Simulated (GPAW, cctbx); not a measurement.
# How far are the atoms of BiPd from free atoms?

Question: by how much does bonding change the X-ray structure factors of BiPd, how firmly does DFT give the change, and what does a routine refinement make of it?

The structure was built from the NiAs structure type, with a starting volume within about 10 % of a database entry's, and then relaxed; it need not be the stable form. All numbers below are calculated.

## Step 1: Find the equilibrium geometry

The density hangs on the geometry, so cell and atoms are relaxed first, with the symmetry held. The cutoff is set higher than for the density because stress converges slowly with plane waves.

Settings: GPAW 26.7.0, PBE, 570 eV, 5×5×3 k-points (along the axes of the calculation cell), Fermi–Dirac width 0.1 eV, BFGS to 0.03 eV/Å.

```text
cell
1.0
     4.104668453    0.000000000    0.000000000
    -2.052334226    3.554747154    0.000000000
     0.000000000    0.000000000    6.105247938
Bi Pd
2 2
Direct
0.000000000 0.000000000 0.000000000
0.000000000 0.000000000 0.500000000
0.333333333 0.666666667 0.250000000
0.666666667 0.333333333 0.750000000
```

```console
$ OMP_NUM_THREADS=1 mpirun -n 4 gpaw python run.py > gpaw.log
```

```text
BFGS:    0      -16.961539        2.518166
BFGS:    1      -17.068578        2.152206
BFGS:    2      -17.325533        0.842093
BFGS:    3      -17.362116        0.342582
...
BFGS:   12      -17.650232        0.151509
BFGS:   13      -17.651437        0.114576
BFGS:   14      -17.652985        0.017410
cell  3.5312 3.5312 8.3656  90.00 90.00 120.00
volume 90.339 A^3, largest force 0.000 eV/A, largest stress 0.12 GPa
```

The cell moved far, while the k-mesh and basis were chosen for the start, so the final shape may be somewhat biased.

After 14 steps the volume has changed by +1.4 % and the energy by -0.691 eV; the largest stress left is 0.12 GPa. It took 3.5 min on 4 cores of Arm Neoverse N1 (shared host), peak memory 1.1 GiB.

Relaxed structure: P6_3/mmc (no. 194), a = 3.5312 Å, b = 3.5312 Å, c = 8.3656 Å, α = 90.00°, β = 90.00°, γ = 120.00°.

| atom | mult. | x | y | z |
| --- | --- | --- | --- | --- |
| Bi1 | 2 | 0 | 0 | 0 |
| Pd1 | 2 | 1/3 | 2/3 | 1/4 |

## Step 2: Density and charge transfer

X-rays see the whole electron density, so the PAW density is rebuilt with its core regions. Subtracting spherical free atoms from the same code cancels the cores and leaves the deformation density Δρ, the part due to bonding.

Settings: PBE, 450 eV, 8×8×3 k-points (along the axes of the calculation cell), Fermi–Dirac width 0.1 eV; primitive cell of 4 atoms.

```console
$ OMP_NUM_THREADS=1 mpirun -n 4 gpaw python run.py > gpaw.log
```

```text
|iter:   1|       0s |  -20.440488 | +0.32 |       |
|iter:   2|       3s |  -19.224713 | -1.42 | -1.11 |
|iter:   3|       5s |  -17.651777 | -0.82 | -1.20 |
...
|iter:   8|      16s |  -17.601467c| -5.50 | -3.71 |
|iter:   9|      18s |  -17.601466c| -6.75 | -4.58c|
|iter:  10|      20s |  -17.601466c| -7.41c| -4.96c|
```

```text
grid (36, 36, 84)  electrons 258.000  moved by bonding 0.941 e
deformation density beyond 0.5 A of the nuclei: max 0.042, min -0.213 e/A^3
atom        x       y       z   Voronoi charge  moment
Bi1    0.0000  0.0000  0.0000     -0.011       0.00
Bi2    0.0000  0.0000  0.5000     -0.011       0.00
Pd3    0.3333  0.6667  0.2500      0.011       0.00
Pd4    0.6667  0.3333  0.7500      0.011       0.00
mean inner potential of superposed free atoms 22.636 V
total magnetic moment 0.000 muB
```

Deformation density in a plane through the shortest contact of the Bi atom at the origin, in 0.01 e/Å³ (clipped at ±99); x from -1.6 to 4.5 Å, y from 2.4 down to -2.4 Å:

```text
 -6  -6 -10 -16  -5   3   2  -1  -1  -1  -1   0   1   3  -2  -8
  0  -4  -8  -6   1   3   1  -2  -2   0   0  -1   1   2   1  -3
  2   2   2   4   4   2   1   0   0   1   2   3   2   2   2   2
  2   2   2   2   1   0   0   1   2   3   4   2   2   2   2   2
  2   1  -1   0   0  -2  -2   1   3   1  -6  -9  -5   0   2   1
  3   1   0  -1   .  -2  -1   2   4  -5 -16   .  -5  -6   1   1
  4   2   0   .   .   .   1   2   4  -8   .   .   . -12   1   2
  4   1   0  -2   .  -2  -1   2   3  -4  -7   . -16  -6   3   2
  3   1  -3  -1   0   0  -1   1   2   1  -4 -10  -8   1   4   2
  2   1   0   0   1   3   2   2   2   2   1   1   2   3   2  -1
  0   0   1   2   4   4   2   2   2   2   2   2   2   2   0  -2
 -2  -1   2   3   0  -7  -8  -4   1   2   1   1   0   0  -1  -2
 -1  -1   3   3  -7 -17  -7  -7  -4   2   1   0   0   0   0   0
```

Atoms in or within 0.15 Å of the plane: Bi (0.0, 0.0), Pd (2.9, 0.0) Å. Dots mark points within about 0.45 Å of a nucleus; large values next to them are atomic features.

Hardly any net charge crosses the Voronoi midplanes, which need not mean no transfer: free-atom tails already reach into the neighbours' cells. Along the shortest contact from the Bi atom at the map's origin, Bi–Pd at 2.92 Å, Δρ is +0.04 e/Å³ at the midpoint: little piles up between the atoms, as is usual in a metallic crystal, which this run finds. Point values carry grid noise of about 0.01 e/Å³. The run needed 10 iterations, 31 s.

## Step 3: From the density to structure factors

The Fourier components of Δρ, added to those of the free atoms, give the static X-ray structure factors; the Mott–Bethe relation turns them into the Fourier components V of the potential that fast electrons feel.

```text
static structure factors of the conventional cell: F in electrons, V (Mott-Bethe) in volts
   h  k  l      d  |F| table  |F| free   |F| DFT   change   |V| free  |V| DFT  change %
   0  0  2  4.1828    69.488    69.609    69.761    0.152     3.898    3.763     -3.5
   1  0  0  3.0581   106.933   106.949   107.104    0.156     6.193    6.119     -1.2
   1  0  1  2.8722    67.336    67.196    66.834   -0.362     5.223    5.375      2.9
   1  0  2  2.4687   177.110   177.001   176.702   -0.299    10.822   10.915      0.9
   0  0  4  2.0914   203.946   203.856   203.352   -0.504    12.016   12.128      0.9
   1  0  3  2.0605    60.103    60.061    59.698   -0.362     4.225    4.303      1.8
   1  1  0  1.7656   192.178   192.148   191.973   -0.176    10.415   10.443      0.3
   1  0  4  1.7263    94.296    94.282    94.371    0.089     3.889    3.875     -0.3
   1  1  2  1.6266    61.457    61.436    61.597    0.161     1.687    1.665     -1.3
   2  0  0  1.5291    90.773    90.745    90.777    0.033     3.470    3.467     -0.1
   2  0  1  1.5041    51.816    51.839    51.744   -0.095     3.195    3.206      0.3
   1  0  5  1.4678    51.141    51.170    51.238    0.068     3.116    3.108     -0.2
   2  0  2  1.4361   147.176   147.172   147.240    0.067     6.784    6.777     -0.1
   0  0  6  1.3943    59.162    59.085    58.932   -0.153     1.471    1.486      1.0
```

The largest X-ray change is -0.50 e on 004, 0.2 % of |F|. For electrons V goes as (Z − F)/g², so a change of F counts against Z − F, which is small at low angle and wherever the atoms' terms cancel: |V| of 002 moves by -3.5 % (3.90 to 3.76 V) against +0.2 % in |F|. The last three rows still change by up to 0.15 e; the table stops while the angles are still low. The tabulated Hartree–Fock atoms differ from the free DFT atoms by up to 0.14 e, so the choice of reference atom matters too.

## Step 4: How cheap can the run be?

Cutoff and k-mesh: one is changed at a time, to find what the result needs.

| run | ΔF 004 (e) | ΔF 101 (e) | ΔF 103 (e) | q(Bi) (e) | moved (e) | time |
| --- | --- | --- | --- | --- | --- | --- |
| 450 eV 8×8×3 | -0.504 | -0.362 | -0.362 | -0.011 | 0.941 | 31 s |
| 250 eV 8×8×3 | -0.534 | -0.380 | -0.376 | -0.020 | 1.019 | 15 s |
| 350 eV 8×8×3 | -0.513 | -0.366 | -0.365 | -0.013 | 0.940 | 21 s |
| 750 eV 8×8×3 | -0.505 | -0.362 | -0.363 | -0.011 | 0.949 | 57 s |
| 450 eV 3×3×1 | -0.416 | -0.350 | -0.343 | -0.036 | 0.888 | 11 s |
| 450 eV 4×4×2 | -0.469 | -0.363 | -0.364 | -0.021 | 0.946 | 15 s |
| 450 eV 1×1×1 (unsound) | -1.320 | -0.339 | -0.636 | +0.491 | 1.883 | 9.5 s |

Within 0.01 e of the base on all three: 350 eV 8×8×3 and 750 eV 8×8×3. The largest error, 0.088 e, comes with 450 eV 3×3×1. The run marked unsound (k-mesh far too coarse) misses ΔF(004) by 0.816 e. Times are from shared hosts.

## Step 5: What a spherical-atom refinement makes of it

Routine crystallography fits spherical atoms. To see the bias, intensities are simulated from tabulated atoms plus the DFT change ΔF, so that bonding alone can misfit (5522 reflections of the full sphere, merged to the counts below, to 0.4 Å, 1.5 % proportional noise plus counting noise, assumed isotropic U as listed, Δρ smeared by the mean U) and refined with cctbx over different ranges.

| range | data | R1 | GooF | U Bi1 (true 0.0034) | U Pd1 (true 0.0043) | largest shift (Å) | Δρ max, min (e/Å³) |
| --- | --- | --- | --- | --- | --- | --- | --- |
| all data | 324 | 0.0027 | 0.94 | 0.0034 | 0.0043 | 0.0000 | 0.50, -0.34 |
| low resolution, d > 0.84 | 45 | 0.0028 | 1.12 | 0.0034 | 0.0043 | 0.0000 | 0.24, -0.21 |
| high order, d < 0.75 | 263 | 0.0026 | 0.91 | 0.0034 | 0.0043 | 0.0000 | 0.38, -0.40 |
| occupancies free, d > 0.7 | 70 | 0.0025 | 1.04 | 0.0034 | 0.0043 | 0.0000 | 0.26, -0.22 |

With all data GooF is 0.94, so at this noise the bonding hardly shows; the top residual peak, near noise level, lies 0.45 Å from Bi and 2.62 Å from Pd. No U is off by more than 3 s.u. at low resolution. Symmetry fixes every coordinate, so the shifts are zero by construction. With Bi1 held at 1 and the scale free, the other occupancies refine to Pd1 0.999(0.001), within three s.u. of full.

## Step 6: Answer

Bonding moves 0.94 e in the primitive cell of BiPd and changes the structure factors of the conventional cell in the table above by at most 0.50 e (004, 0.2 %), and among reflections above 2 % of the strongest by up to 0.6 % (103). The shortest bond, Bi–Pd, has Δρ = +0.04 e/Å³ at its midpoint, with no localised bond charge. Within 0.01 e of the base on all three: 350 eV 8×8×3 and 750 eV 8×8×3. The largest error, 0.088 e, comes with 450 eV 3×3×1. With all data GooF is 0.94, so at this noise the bonding hardly shows. Limits: static density, frozen cores, no spin–orbit coupling.

[Outputs are excerpts: Python notices, other lines and further rows are left out; steps that failed or that the build refused (PBEsol, TPSS) are not shown.]

[Logs are printed without paths, hosts, clocks, repeated set-up lines and the standing remarks that a program may print on its own settings, such as how far it seeks lower states.]
